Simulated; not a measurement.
# 2H-WS2 on Hf(0001): work function and capacitance, part 2 of 5

Aim: how a film of 2H-WS2 changes the work function of Hf(0001), and how thick it looks to a field.

Plane-wave DFT, PBEsol, built-in PAW (the session's first sound run).

So far, work function, upper face (eV): step 2 (the bare metal) 4.41.

## Step 3: Film on the metal, relaxed, 7 atoms, units 1

System of this step: 1 unit of 2H-WS2 on Hf(0001). The cell holds 7 atoms: 4 Hf, 2 S and 1 W. Its edges and angles: a = 3.180 Å, b = 3.180 Å, c = 32.207 Å, α = 90.0°, β = 90.0°, γ = 120.0°. Regions: metal, 4 atoms (4 Hf); film, 3 atoms (2 S and 1 W). Vacuum lies along c.

The structure is relaxed first, because levels and dipoles at a surface follow the positions of the outer atoms.

Contents of input.yaml:

```yaml
crystal:
  lattice:
    - [3.18, 0.0, 0.0]
    - [-1.59, 2.753960784, 0.0]
    - [0.0, 0.0, 32.2074030557]
  atoms:
    - { symbol: Hf, position: [0.33333333, 0.66666667, 0.2794388602] }
    - { symbol: Hf, position: [0.0, 0.0, 0.3584246637] }
    - { symbol: Hf, position: [0.33333333, 0.66666667, 0.4374104671] }
    - { symbol: Hf, position: [0.0, 0.0, 0.5163962706] }
    - { symbol: S, position: [0.3333333333, 0.6666666667, 0.6126474335] }
    - { symbol: W, position: [3.3e-09, 0.9999999967, 0.6666042867] }
    - { symbol: S, position: [0.3333333333, 0.6666666667, 0.7205611398] }
kpoints:
  mp_grid: { grid: [12, 12, 1] }
hamiltonian:
  xc: pbesol
scf:
  occupations: { method: fermi_dirac, width: 0.1 }
  convergence: { dr2_threshold: 1.0e-09 }
efield:
  axis: 3
  dipole_correction: true
  ramp_position: 0.97
  ramp_width: 0.06
relax:
  f_tol: 0.01
  max_steps: 90
  constraints: [{ sites: [0, 1] }]
output:
  write_potential: true
  write_density: true
  volumetric_format: npy
```

On the command line:

```sh
$ dft run input.yaml --threads 4 --pin off --max-ram 8192MiB --backend cpu --events-out ev --progress --plain --runs-dir out
```

Numbers of over 12 decimals in the logs are rounded to 6 here.

The log of the run:

```text
[...]
Crystal: 7 atoms, lattice volume = 282.059 Å³
Basis set: ecut = 420 eV, 5543 PW (Γ), exchange–correlation on 48×48×432 points (8 copies of the dense FFT grid, shifted against one another)
Bands: 78, of which v1, the nominal top of the filled ones, is band 65 counted from 1 (64 counted from 0)
Symmetry: 6 space group operations
[...]
k-points: 19 of 144 (time reversal used)
[...]
SCF iter   1: F=—  HF=-74418.834247 eV  |F-HF|=—  |Δ(HF+E_count)|=         —  Δρ=7.00e-3  dr2=3.55e0  ethr=1.77e-3  p=-0.033 e·Å  D=-2.12e-2 V/Å  ΔV_dip=0.68 eV  dr2_dipole=5.13e-1  V_vac-E_F(+/−)=5.25/4.57 eV  ⟨swp⟩=6.9  Hψ=5661  notcnv=0
[...]
SCF iter  12: F=-74418.751454 eV  HF=-74418.751454 eV  |F-HF|=8.73e-10  |Δ(HF+E_count)|=   4.61e-9  Δρ=2.71e-7  dr2=5.14e-10  ethr=1.00e-12  p=-0.013 e·Å  D=-8.23e-3 V/Å  ΔV_dip=0.26 eV  dr2_dipole=1.19e-10  V_vac-E_F(+/−)=4.69/4.43 eV  ⟨swp⟩=9.1  Hψ=10477  notcnv=0
SCF 1 converged in 12 iterations: F = -74418.751454 eV  dr2 = 5.14e-10
[...]
relax step   1: F+E_penalty+E_count = -74418.75145372 eV  Δ(F+E_penalty+E_count) = +0.000e0 eV  max|allowed force component| = 2.779e0 eV/Å  Δτ_max = 0.0000 Å  (12 SCF iters, accepted)
[...]
SCF iter   1: F=—  HF=-74419.305542 eV  |F-HF|=—  |Δ(HF+E_count)|=         —  Δρ=6.82e-3  dr2=6.10e-1  ethr=4.04e-4  p=-0.013 e·Å  D=-8.23e-3 V/Å  ΔV_dip=0.26 eV  dr2_dipole=1.41e-2  V_vac-E_F(+/−)=4.69/4.42 eV  ⟨swp⟩=1.6  Hψ=5182  notcnv=0
[...]
eigensolver tolerance schedule calibrated: the retry pair's looser diagonalisation under-reported the residual by θ = 0.14 (0.16/decade); ethr = c·dr2/N_el runs at the constant in force after the calibration composes with the one it found (an armed cap, an earlier calibration), c = 4.0e-2
[...]
SCF iter   2: F=—  HF=-74419.359689 eV  |F-HF|=—  |Δ(HF+E_count)|=   5.41e-2  Δρ=7.92e-3  dr2=7.34e-1  ethr=1.90e-4  p=0.036 e·Å  D=2.28e-2 V/Å  ΔV_dip=-0.74 eV  dr2_dipole=6.16e-2  V_vac-E_F(+/−)=3.70/4.44 eV  ⟨swp⟩=3.6  Hψ=3379  notcnv=0
[...]
SCF iter  12: F=-74419.247240 eV  HF=-74419.247240 eV  |F-HF|=2.20e-9  |Δ(HF+E_count)|=   6.45e-9  Δρ=2.61e-7  dr2=3.43e-10  ethr=1.00e-12  p=-0.002 e·Å  D=-1.31e-3 V/Å  ΔV_dip=0.04 eV  dr2_dipole=2.72e-11  V_vac-E_F(+/−)=4.48/4.44 eV  ⟨swp⟩=7.5  Hψ=10532  notcnv=0
SCF 2 converged in 12 iterations: F = -74419.247240 eV  dr2 = 3.43e-10
relax step   2: F+E_penalty+E_count = -74419.24723991 eV  Δ(F+E_penalty+E_count) = -4.958e-1 eV  max|allowed force component| = 5.189e-1 eV/Å  Δτ_max = 0.1948 Å  (12 SCF iters, accepted)
[...]
SCF iter  11: F=-74419.318038 eV  HF=-74419.318038 eV  |F-HF|=2.71e-9  |Δ(HF+E_count)|=   9.37e-9  Δρ=3.83e-7  dr2=8.62e-10  ethr=1.00e-12  p=0.001 e·Å  D=8.30e-4 V/Å  ΔV_dip=-0.03 eV  dr2_dipole=1.31e-12  V_vac-E_F(+/−)=4.42/4.45 eV  ⟨swp⟩=7.9  Hψ=11782  notcnv=0
SCF 3 converged in 11 iterations: F = -74419.318038 eV  dr2 = 8.62e-10
relax step   3: F+E_penalty+E_count = -74419.31803806 eV  Δ(F+E_penalty+E_count) = -7.080e-2 eV  max|allowed force component| = 2.735e-1 eV/Å  Δτ_max = 0.1937 Å  (11 SCF iters, accepted)
[... from here on, the SCF cycles and remarks between the steps are left out ...]
relax step   4: F+E_penalty+E_count = -74419.40876608 eV  Δ(F+E_penalty+E_count) = -9.073e-2 eV  max|allowed force component| = 3.322e-1 eV/Å  Δτ_max = 0.1953 Å  (11 SCF iters, accepted)
relax step   5: F+E_penalty+E_count = -74419.54531141 eV  Δ(F+E_penalty+E_count) = -1.365e-1 eV  max|allowed force component| = 5.725e-1 eV/Å  Δτ_max = 0.1951 Å  (10 SCF iters, accepted)
relax step   6: F+E_penalty+E_count = -74419.74748398 eV  Δ(F+E_penalty+E_count) = -2.022e-1 eV  max|allowed force component| = 7.584e-1 eV/Å  Δτ_max = 0.1949 Å  (10 SCF iters, accepted)
relax step   7: F+E_penalty+E_count = -74419.96497152 eV  Δ(F+E_penalty+E_count) = -2.175e-1 eV  max|allowed force component| = 6.504e-1 eV/Å  Δτ_max = 0.1960 Å  (11 SCF iters, accepted)
relax step   8: F+E_penalty+E_count = -74420.07961297 eV  Δ(F+E_penalty+E_count) = -1.146e-1 eV  max|allowed force component| = 4.307e-1 eV/Å  Δτ_max = 0.1948 Å  (10 SCF iters, accepted)
relax step   9: F+E_penalty+E_count = -74420.17830780 eV  Δ(F+E_penalty+E_count) = -9.869e-2 eV  max|allowed force component| = 2.500e-1 eV/Å  Δτ_max = 0.2000 Å  (11 SCF iters, accepted)
relax step  10: F+E_penalty+E_count = -74420.20896435 eV  Δ(F+E_penalty+E_count) = -3.066e-2 eV  max|allowed force component| = 4.797e-2 eV/Å  Δτ_max = 0.1770 Å  (11 SCF iters, accepted)
relax step  11: F+E_penalty+E_count = -74420.20953127 eV  Δ(F+E_penalty+E_count) = -5.669e-4 eV  max|allowed force component| = 1.850e-2 eV/Å  Δτ_max = 0.0269 Å  (9 SCF iters, accepted)
SCF iter   1: F=—  HF=-74420.209661 eV  |F-HF|=—  |Δ(HF+E_count)|=         —  Δρ=1.96e-4  dr2=4.89e-4  ethr=2.75e-6  p=-0.000 e·Å  D=-4.08e-5 V/Å  ΔV_dip=0.00 eV  dr2_dipole=1.61e-7  V_vac-E_F(+/−)=4.46/4.46 eV  ⟨swp⟩=2.1  Hψ=2762  notcnv=0  defer=2
[...]
SCF iter   7: F=-74420.209577 eV  HF=-74420.209577 eV  |F-HF|=2.21e-9  |Δ(HF+E_count)|=   8.31e-9  Δρ=3.80e-7  dr2=8.72e-10  ethr=1.00e-12  p=-0.000 e·Å  D=-3.89e-5 V/Å  ΔV_dip=0.00 eV  dr2_dipole=1.53e-10  V_vac-E_F(+/−)=4.46/4.46 eV  ⟨swp⟩=10.0  Hψ=11101  notcnv=0
SCF 12 converged in 7 iterations: F = -74420.209577 eV  dr2 = 8.72e-10
relax step  12: F+E_penalty+E_count = -74420.20957734 eV  Δ(F+E_penalty+E_count) = -4.608e-5 eV  max|allowed force component| = 1.071e-3 eV/Å  Δτ_max = 0.0037 Å  (7 SCF iters, accepted)
NSCF: frozen V_eff on 19 k-points
[...]
SCF converged after 7 iterations
Free energy (F): -74420.209577 eV
[...]
Internal energy: -74420.009710 eV  (E = F + TS)
E sigma→0 (E₀):  -74420.109644 eV
Entropy (-TS):   -0.199867 eV (-28.552 meV/atom)
Fermi energy:    6.427140 eV
Dipole field:    D = -0.000025 V/Å  (p = -0.000039 e·Å, saw-weighted, corrected)
Work function:   Φ+ = 4.4603 eV   Φ− = 4.4595 eV
[...]
--- Forces (eV/Å), atoms counted from 1 ---
  atom   1  Hf     0.00000000     0.00000000     0.80757553
  atom   2  Hf    -0.00000000    -0.00000000    -0.80845916
  atom   3  Hf     0.00000000     0.00000000    -0.00043155
  atom   4  Hf    -0.00000000    -0.00000000    -0.00024337
  atom   5  S     -0.00000000    -0.00000000    -0.00011018
  atom   6  W     -0.00000000    -0.00000000     0.00107075
  atom   7  S      0.00000000     0.00000000     0.00059789
  max |Σ_I F_I| component: 8.86e-8 eV/Å
--- Band table (eV; the first three rows and the last of 19) ---
  k-point 0: bands = [... 61 lower, 6.0498, 6.0498, 6.3622, 6.8306, 6.9290, 7.5711, 7.5711, 7.6142, ... 9 higher]
  k-point 1: bands = [... 61 lower, 6.1328, 6.1587, 6.3159, 6.6339, 6.9171, 7.2480, 7.5151, 7.6191, ... 9 higher]
  k-point 2: bands = [... 61 lower, 5.9030, 6.1251, 6.2831, 6.2988, 6.6825, 6.9144, 7.1632, 7.4525, ... 9 higher]
  k-point 18: bands = [... 61 lower, 5.0994, 5.4199, 5.6642, 6.4179, 6.4316, 6.4878, 6.6115, 6.8540, ... 9 higher]
--- Relaxed structure (12 steps of the walk, 12 accepted, 0 SCFs on fresh bases) ---
  F+E_penalty+E_count = -74420.20957734 eV   max|allowed force component| = 1.071e-3 eV/Å
  atoms:
    - { symbol: Hf, position: [0.333333, 0.666667, 0.279439] }
    - { symbol: Hf, position: [2.4005375912354142e-17, 6.344131563378177e-17, 0.358425] }
    - { symbol: Hf, position: [0.333333, 0.666667, 0.437016] }
    - { symbol: Hf, position: [2.472424695174592e-17, 6.344131563378176e-17, 0.514478] }
    - { symbol: S, position: [0.333333, 0.666667, 0.569522] }
    - { symbol: W, position: [1.1102230246251565e-16, 1.000000, 0.621427] }
    - { symbol: S, position: [0.333333, 0.666667, 0.669053] }
```

Elapsed: 4.7 min, on 4 threads of AMD EPYC (Zen 3), shared host; peak memory 0.96 GiB; 16 min of CPU time.

Step by step:

```tsv
step	energy less that of the first step (eV)	largest force component (eV/Å)
1	0.0000	2.7786
2	-0.4958	0.5189
3	-0.5666	0.2735
4	-0.6573	0.3322
5	-0.7939	0.5725
6	-0.9960	0.7584
7	-1.2135	0.6504
8	-1.3282	0.4307
9	-1.4269	0.2500
10	-1.4575	0.0480
11	-1.4581	0.0185
12	-1.4581	0.0011
```

The run keeps the 6 symmetry operations that it works with, so distortions that break them were not tested.

The atoms that moved most (Å):

```tsv
atom	dx	dy	dz	length
S7	0.000	0.000	-1.659	1.659
W6	0.000	0.000	-1.455	1.455
S5	0.000	0.000	-1.389	1.389
Hf4	0.000	0.000	-0.062	0.062
Hf3	0.000	0.000	-0.013	0.013
```

Numbers from this step:

```yaml
energy_at_zero_smearing: -74420.1096 eV
work_function_upper_face: 4.460 eV
dipole_along_the_normal: -3.89e-5 e·Å
```

Running mean over 2.544 and then 6.476 Å of the planar mean; the ramp of the sawtooth is left out. Table of electron's electrostatic potential energy less the Fermi level by z:

z (Å), electron's electrostatic potential energy less the Fermi level (eV) and a bar from the least value:
```
        4       4.21 #############################
        5       3.18 ###########################
        6       1.43 ########################
        7      -0.39 ####################
        8      -2.19 ################
        9      -3.99 ############
       10      -5.73 ########
       11      -6.98 ######
       12      -7.29 #####
       13      -7.32 #####
       14      -7.56 #####
       15      -7.88 ####
       16      -8.31 ###
       17      -9.05 #
       18      -9.71 
       19      -9.39 #
       20      -8.13 ###
       21      -6.04 ########
       22      -3.97 ############
       23      -1.47 #################
       24       1.09 #######################
       25       3.14 ###########################
       26       4.17 #############################
       27       4.44 ##############################
       28       4.46 ##############################
```

The relaxation took 12 steps and lowered the energy by 1.5 eV; the largest force on the free atoms ends at 0.0011 eV/Å.

The work function is now 4.46 eV, +0.05 eV from the bare metal.

## Step 4: Single point, 7 atoms, units 1, field 0.1 V/Å

A sawtooth potential applies the field, turning back in the middle of the vacuum. With the dipole correction the typed value is the field outside the slab. The induced dipole is small, so the SCF threshold is tight.

Contents of input.yaml:

```yaml
crystal:
  lattice:
    - [3.18, 0.0, 0.0]
    - [-1.59, 2.753960784, 0.0]
    - [0.0, 0.0, 32.2074030557]
  atoms:
    - { symbol: Hf, position: [0.3333333333, 0.6666666667, 0.2794388602] }
    - { symbol: Hf, position: [0.0, 0.0, 0.3584246637] }
    - { symbol: Hf, position: [0.3333333333, 0.6666666667, 0.4370162341] }
    - { symbol: Hf, position: [0.0, 0.0, 0.5144783376] }
    - { symbol: S, position: [0.3333333333, 0.6666666667, 0.5695215805] }
    - { symbol: W, position: [0.0, 1.0, 0.6214265151] }
    - { symbol: S, position: [0.3333333333, 0.6666666667, 0.6690527573] }
kpoints:
  mp_grid: { grid: [12, 12, 1] }
hamiltonian:
  xc: pbesol
scf:
  occupations: { method: fermi_dirac, width: 0.1 }
  convergence: { dr2_threshold: 1.0e-10 }
efield:
  axis: 3
  dipole_correction: true
  ramp_position: 0.9097
  ramp_width: 0.1074
  amplitude: 0.1
output:
  write_potential: true
  write_density: true
  volumetric_format: npy
```

The log of the run:

```text
[...]
Crystal: 7 atoms, lattice volume = 282.059 Å³
Basis set: ecut = 420 eV, 5543 PW (Γ)
Bands: 78, of which v1, the nominal top of the filled ones, is band 65 counted from 1 (64 counted from 0)
Symmetry: 6 space group operations
[...]
k-points: 19 of 144 (time reversal used)
[...]
SCF iter   1: F=—  HF=-74422.841038 eV  |F-HF|=—  |Δ(HF+E_count)|=         —  Δρ=3.54e-2  dr2=6.02e1  ethr=3.10e-3  p=0.075 e·Å  D=4.79e-2 V/Å  ΔV_dip=-1.54 eV  dr2_dipole=2.78e-1  V_vac-E_F(+/−)=7.42/6.15 eV  ⟨swp⟩=7.4  Hψ=6037  notcnv=0  defer=1
[...]
SCF iter  15: F=-74420.213520 eV  HF=-74420.213520 eV  |F-HF|=1.46e-10  |Δ(HF+E_count)|=  5.09e-10  Δρ=1.38e-7  dr2=7.71e-11  ethr=1.00e-12  p=0.077 e·Å  D=4.94e-2 V/Å  ΔV_dip=-1.59 eV  dr2_dipole=2.34e-12  V_vac-E_F(+/−)=5.07/3.85 eV  ⟨swp⟩=6.6  Hψ=5986  notcnv=0
SCF 1 converged in 15 iterations: F = -74420.213520 eV  dr2 = 7.71e-11
[...]
SCF converged after 15 iterations
Free energy (F): -74420.213520 eV
[...]
Internal energy: -74420.014005 eV  (E = F + TS)
E sigma→0 (E₀):  -74420.113763 eV
Entropy (-TS):   -0.199515 eV (-28.502 meV/atom)
Fermi energy:    6.407207 eV
Dipole field:    D = 0.049383 V/Å  (p = 0.076977 e·Å, saw-weighted, corrected)
Work function:   not extracted (applied field tilts the vacuum); planar V_es + V_field profile in the machine report
[...]
--- Band table (eV; the first three rows and the last of 19) ---
  k-point 0: bands = [... 61 lower, 6.0318, 6.0318, 6.3279, 6.8049, 6.9101, 7.5515, 7.5515, 7.5945, ... 9 higher]
  k-point 1: bands = [... 61 lower, 6.1150, 6.1404, 6.2864, 6.6082, 6.8962, 7.2283, 7.4963, 7.6012, ... 9 higher]
  k-point 2: bands = [... 61 lower, 5.8830, 6.1036, 6.2589, 6.2812, 6.6629, 6.8918, 7.1449, 7.4366, ... 9 higher]
  k-point 18: bands = [... 61 lower, 5.0794, 5.4002, 5.6443, 6.3988, 6.4117, 6.4725, 6.5930, 6.8353, ... 9 higher]
```

Elapsed: 46 s, on 4 threads; peak memory 1 GiB.

In the SCF lines HF is the Harris–Foulkes energy and dr2 the Hartree energy of the density residual, in eV; the loop may stop once dr2 is under the threshold and the program's other checks hold. Hψ counts applications of the Hamiltonian.

This step gave:

```
energy at zero smearing : -74420.1138 eV
dipole along the normal : 0.07698 e·Å
```

The dipole is 0.0770 e·Å.

## Step 5: Single point, 7 atoms, units 1, field -0.1 V/Å

Edit input.yaml of step 4 so:

```diff
@@ -25,3 +25,3 @@
   ramp_width: 0.1074
-  amplitude: 0.1
+  amplitude: -0.1
 output:
```

The log of the run:

```text
[...]
Crystal: 7 atoms, lattice volume = 282.059 Å³
Basis set: ecut = 420 eV, 5543 PW (Γ)
Bands: 78, of which v1, the nominal top of the filled ones, is band 65 counted from 1 (64 counted from 0)
Symmetry: 6 space group operations
[...]
k-points: 19 of 144 (time reversal used)
[...]
SCF iter   1: F=—  HF=-74422.872192 eV  |F-HF|=—  |Δ(HF+E_count)|=         —  Δρ=3.55e-2  dr2=6.08e1  ethr=3.10e-3  p=-0.075 e·Å  D=-4.79e-2 V/Å  ΔV_dip=1.54 eV  dr2_dipole=2.96e-1  V_vac-E_F(+/−)=6.16/7.44 eV  ⟨swp⟩=7.3  Hψ=6027  notcnv=0  defer=1
[...]
SCF iter  15: F=-74420.213523 eV  HF=-74420.213523 eV  |F-HF|=2.18e-10  |Δ(HF+E_count)|=  5.38e-10  Δρ=1.49e-7  dr2=6.10e-11  ethr=1.00e-12  p=-0.077 e·Å  D=-4.94e-2 V/Å  ΔV_dip=1.59 eV  dr2_dipole=7.23e-13  V_vac-E_F(+/−)=3.78/5.02 eV  ⟨swp⟩=7.1  Hψ=5369  notcnv=0
SCF 1 converged in 15 iterations: F = -74420.213523 eV  dr2 = 6.10e-11
[...]
SCF converged after 15 iterations
Free energy (F): -74420.213523 eV
[...]
Internal energy: -74420.013332 eV  (E = F + TS)
E sigma→0 (E₀):  -74420.113428 eV
Entropy (-TS):   -0.200191 eV (-28.599 meV/atom)
Fermi energy:    6.445834 eV
Dipole field:    D = -0.049357 V/Å  (p = -0.076935 e·Å, saw-weighted, corrected)
Work function:   not extracted (applied field tilts the vacuum); planar V_es + V_field profile in the machine report
[...]
--- Band table (eV; the first three rows and the last of 19) ---
  k-point 0: bands = [... 61 lower, 6.0666, 6.0666, 6.3948, 6.8553, 6.9466, 7.5894, 7.5894, 7.6327, ... 9 higher]
  k-point 1: bands = [... 61 lower, 6.1495, 6.1758, 6.3437, 6.6586, 6.9368, 7.2664, 7.5325, 7.6356, ... 9 higher]
  k-point 2: bands = [... 61 lower, 5.9216, 6.1451, 6.3061, 6.3151, 6.7009, 6.9357, 7.1801, 7.4671, ... 9 higher]
  k-point 18: bands = [... 61 lower, 5.1181, 5.4383, 5.6828, 6.4357, 6.4503, 6.5018, 6.6287, 6.8714, ... 9 higher]
```

Run time: 39 s. Hardware: 4 threads; peak memory 1 GiB; 2.3 min of CPU time.

Numbers from this step:

| Quantity | Value |
| --- | --- |
| energy at zero smearing | -74420.1134 eV |
| dipole along the normal | -0.07693 e·Å |

The dipole is -0.0769 e·Å.

## Step 6: Response with the atoms held, 7 atoms, units 1

This step: plane-wave DFT, PBEsol, built-in PAW; a film on a metal in a field, atoms held.

The two fields give this film's response with the atoms held: the electronic part.

Numbers from this step:

* equivalent conductor thickness p/(ε₀AE): 15.90 Å
* distance between the outer atoms: 12.55 Å
* vacuum-equivalent thickness: -0.9755 Å
* film thickness: 4.978 Å

Local field over the applied field, running mean. From the potentials at -0.1 and 0.1 V/Å; running mean over 2.544 and then 6.476 Å. The local field over applied field by z:

```tsv
z (Å)	local field over applied field
5	0.755
6	0.598
7	0.442
8	0.290
9	0.148
10	0.0422
11	-0.00268
12	-0.00596
13	-0.00112
14	-4.8e-4
15	0.00148
16	0.00351
17	0.00714
18	0.0165
19	0.0525
20	0.138
21	0.269
22	0.419
23	0.569
24	0.718
25	0.845
26	0.735
```

Electrons, planar mean, per unit field. Induced electron density against z:

```tsv
z (Å)	induced electron density (e/Å³ per V/Å)
4.5	1.0e-4
5.0	2.5e-4
5.5	5.6e-4
6.0	0.00122
6.5	0.00234
7.0	0.00356
7.5	0.00375
8.0	0.00133
8.5	-0.00206
9.0	-6.2e-4
9.5	5.4e-4
10.0	1.9e-4
10.5	-1.1e-4
11.0	-1.5e-4
11.5	-4.3e-5
12.0	7.4e-5
12.5	2.0e-6
13.0	-1.1e-4
13.5	7.1e-6
14.0	1.3e-4
14.5	-3.5e-6
15.0	-8.1e-5
15.5	-3.6e-5
16.0	4.5e-5
16.5	1.3e-4
17.0	-6.1e-5
17.5	-1.8e-4
18.0	-1.3e-4
18.5	1.0e-4
19.0	1.2e-4
19.5	5.7e-5
20.0	-8.3e-4
20.5	4.8e-4
21.0	-8.5e-5
21.5	-0.00104
22.0	-0.00178
22.5	-0.00359
23.0	-0.00253
23.5	-0.00112
24.0	-4.1e-4
24.5	-1.5e-4
25.0	-5.0e-5
25.5	-1.6e-5
26.0	-5.3e-6
26.5	-1.7e-6
```

By hand: between -0.1 and 0.1 V/Å the dipole changes by 0.1539 e·Å, a slope of 0.7696 e·Å²/V. A perfect conductor of thickness t has p = ε₀AEt, so t = 180.95 × 0.7696 / 8.758 = 15.90 Å (e/ε₀ = 180.95 V·Å, A in Å²).

From the metal's top layer to the film's top atom it is 5.0 Å, gap included. Seen from far outside, the potential is that of a bare conductor whose surface lies 0.98 Å over the top atom: the vacuum-equivalent thickness, -0.98 Å.

(Continued in part 3 of 5.)

[Logs are printed without paths, hosts, clocks, repeated set-up lines and the standing remarks that a program may print on its own settings, such as how far it seeks lower states.]

[Hosts, paths, dates, database ids (printed as entryN), source tags and the programs' standing remarks are cut or masked in the printed files.]

[Maps of the electrostatic potential energy from the program leave out the sawtooth potential of an applied field or a dipole correction, so their vacuum need not be flat; planar profiles and work functions include it.]
